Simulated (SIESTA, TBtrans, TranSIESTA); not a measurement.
# Green-function transport: 1 layer of Li in Au(100), on the host's in-plane sites, part 5 of 5

Which level of theory is enough for the transmission of 1 layer of Li in Au(100), on the host's in-plane sites? The current runs along the third cell vector; the first and last atoms are layers of the leads.

SIESTA 5.4.2, TranSIESTA 5.4.2 and TBtrans 5.4.2; PBE, numerical atomic orbitals (DZP), PseudoDojo norm-conserving files converted to PSML; other levels are named step by step (the session's first sound run).

So far, transmission at the Fermi level: step 4 (T(E) at 0 V, case PBE, DZP) 0.523; step 6 (case basis SZ) 0.808; step 8 (case basis DZ) 0.696; step 10 (LDA PseudoDojo norm-conserving, case functional LDA) 0.505; step 12 (case periodic cell) 0.525.

## (16) Transmission at zero bias, case mesh cutoff 20 Ry

This step: PBE, numerical atomic orbitals (DZP), PseudoDojo norm-conserving files converted to PSML; open system by non-equilibrium Green functions (TBtrans 5.4.2).

The input, TBT.fdf:

```
TS.Voltage 0 eV
%block TBT.k
  18 0 0 0.0
  0 18 0 0.0
  0 0 1 0.0
%endblock TBT.k
%block TBT.Contour.line
  from -1.02 eV to 1.02 eV
  delta 0.04 eV
  method mid-rule
%endblock TBT.Contour.line
TBT.T.Bulk true
TBT.DOS.Gf true
TBT.T.Eig 0
TBT.Elecs.Eta 0.0001 eV
%include DEV.fdf
```

Command:

```sh
> OMP_NUM_THREADS=1 mpirun -n 4 tbtrans TBT.fdf > dzp.v0.tbt0.out
```

What it wrote:

```text
[set-up: chosen lines alone; mixer, timer, moment and ruler lines and repeats of a warning are left out throughout]
                           *  WELCOME TO TBtrans  *
reinit: Reading from file TBT.fdf
reinit: System Label: DEV
tbt: Number of transport k-points = 164
tbt: Electronic temperature (reference)             =  300.0000 K
tbt: No applied bias
tbt:           >> Electrodes <<
tbt: >> Left
tbt:   Chemical shift                               =    0.000000 eV
tbt:   Electronic temperature                       =  300.000000 K
tbt:   Electrode self-energy imaginary Eta          =  0.1000E-03 eV
tbt: >> Right
tbt:   Chemical shift                               =    0.000000 eV
tbt:   Electronic temperature                       =  300.000000 K
tbt:   Electrode self-energy imaginary Eta          =  0.1000E-03 eV
ts:              >> TBtrans contour <<
 Left principal cell is perfect!
 Right principal cell is perfect!
Region (6): [A]-device
  [ 5 -- 10 ]
  [ 1 -- 4 ]
  [ 5 -- 7 ]
  [ 11 -- 14 ]
  [ 9 -- 10 ]
Region (3): [TRI] device region
tbt: [memory] sum of electrode and sparse: 3.838 MB
tbt: Estimated file size of DEV.TBT.nc: 8.178 MB
[...]
Currents (ensure entire Fermi function window):
Left -> Right, V [V] / I [A]:  0.00000     V /  0.00000     A
Left -> Right, V [V] / P [W]:  0.00000     V /  0.00000     W
```

It took 2 min on 4 MPI ranks of Arm Neoverse V1, shared host; peak memory 0.22 GiB.

The run finished; it serves as a test, and its numbers are not taken as the result.

The two runs compared:

```
                       quantity  this run  sound run  difference
transmission at the Fermi level   0.23596    0.52286      -0.287
      open channels of the lead    1.4279    0.92870       0.499
               conductance (G₀)   0.23481    0.52336      -0.289
    conductance per area (S/m²)  2.093e14   4.664e14     -2.6e14
```

The two runs differ clearly in the conductance: 0.235 G₀ against 0.523 G₀.

## (17) Results

```
conductance, PBE, DZP       : 0.523 G₀
conductance, basis SZ       : 0.808 G₀
conductance, basis DZ       : 0.696 G₀
conductance, functional LDA : 0.506 G₀
conductance, periodic cell  : 0.526 G₀
```

In words: The conductance is 0.523 G0 by PBE, DZP and spans 0.506 (functional LDA) to 0.808 G0 (basis SZ) over the 5 levels of the ladder counted here; side tests aren't counted. So the choice matters moderately. In the case PBE, DZP the junction passes 56 % of what the lead's channels allow. Among rungs that give a conductance the cost spans 3.3 to 28 core-minutes on shared hosts, where costs within about 30 % count as alike and the number of cycles enters too; among the ladder's rungs the cheapest within 10 % of the conductance by PBE, DZP is periodic cell, a match at the Fermi level that need not hold over the whole curve. The geometry stands as built, unrelaxed. The transverse mesh and the energy step were not refined, so the conductance is not shown to be converged. TranSIESTA warns that the electrodes have fewer than the 20 k-points along the current that it recommends. The film keeps the host's in-plane lattice and layer stacking, a strained phase that need not be stable. Spin-orbit coupling is left out. Of the session's 19 records, 4 are not shown: repeated electrode runs and relaxations, cycles of the same form as earlier ones, some side tests of settings, or summaries that rest on unsound runs.

[Logs are printed without paths, hosts, clocks, repeated set-up lines and the standing remarks that a program may print on its own settings, such as how far it seeks lower states.]

[Hosts, paths, dates, database ids (printed as entryN), source tags and the programs' standing remarks are cut or masked in the printed files.]

[The hand estimate by Mott's formula is printed only where it lies within 25 % of the full integral.]
